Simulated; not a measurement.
Records of electronic-structure calculations.

```xyz
7
Lattice="3.629 2.095 6.278 -3.629 2.095 6.278 0.000 -4.190 6.278" Properties=species:S:1:pos:R:3 pbc="T T T" subject="A hypothetical structure for TeI6" method="DFT, r2SCAN, plane-wave PAW, files of the set soft_1, scalar-relativistic, no spin, cell and ions relaxed at zero pressure; PAW set soft_1 (and 1 further level or step)" program="unnamed code" settings_of_one_run="cutoff 500 eV, 5×5×5 k-mesh, Fermi-Dirac occupations, smearing width 0.05 eV, PAW set soft 1" cost="2 runs, 3.9 min in all on 4 threads of Arm Neoverse V2, shared host (the runs of this entry)" notes="Bands cross the Fermi level, so it is a metal or semimetal at this level. Semilocal functionals can close a small real gap, so this isn’t settled for compounds with anions. Spin-orbit coupling is left out, which can matter for elements this heavy." space_group_relaxed="R-3" conventional_cell="a = 7.257, b = 7.257, c = 18.835 Å; α = 90.0°, β = 90.0°, γ = 120.0°" volume_per_atom="40.91 Å³ (guess 44.15)"
I     1.205    2.042    7.944
I    -1.166    2.065   10.891
I     2.371   -0.023   10.891
I    -1.205   -2.042   10.891
I    -2.371    0.023    7.944
I     1.166   -2.065    7.944
Te    0.000    0.000    0.000
```

[Logs are printed without paths, hosts, clocks, repeated set-up lines and the standing remarks that a program may print on its own settings, such as how far it seeks lower states.]

[Hosts, paths, dates, database ids (printed as entryN), source tags and the programs' standing remarks are cut or masked in the printed files.]
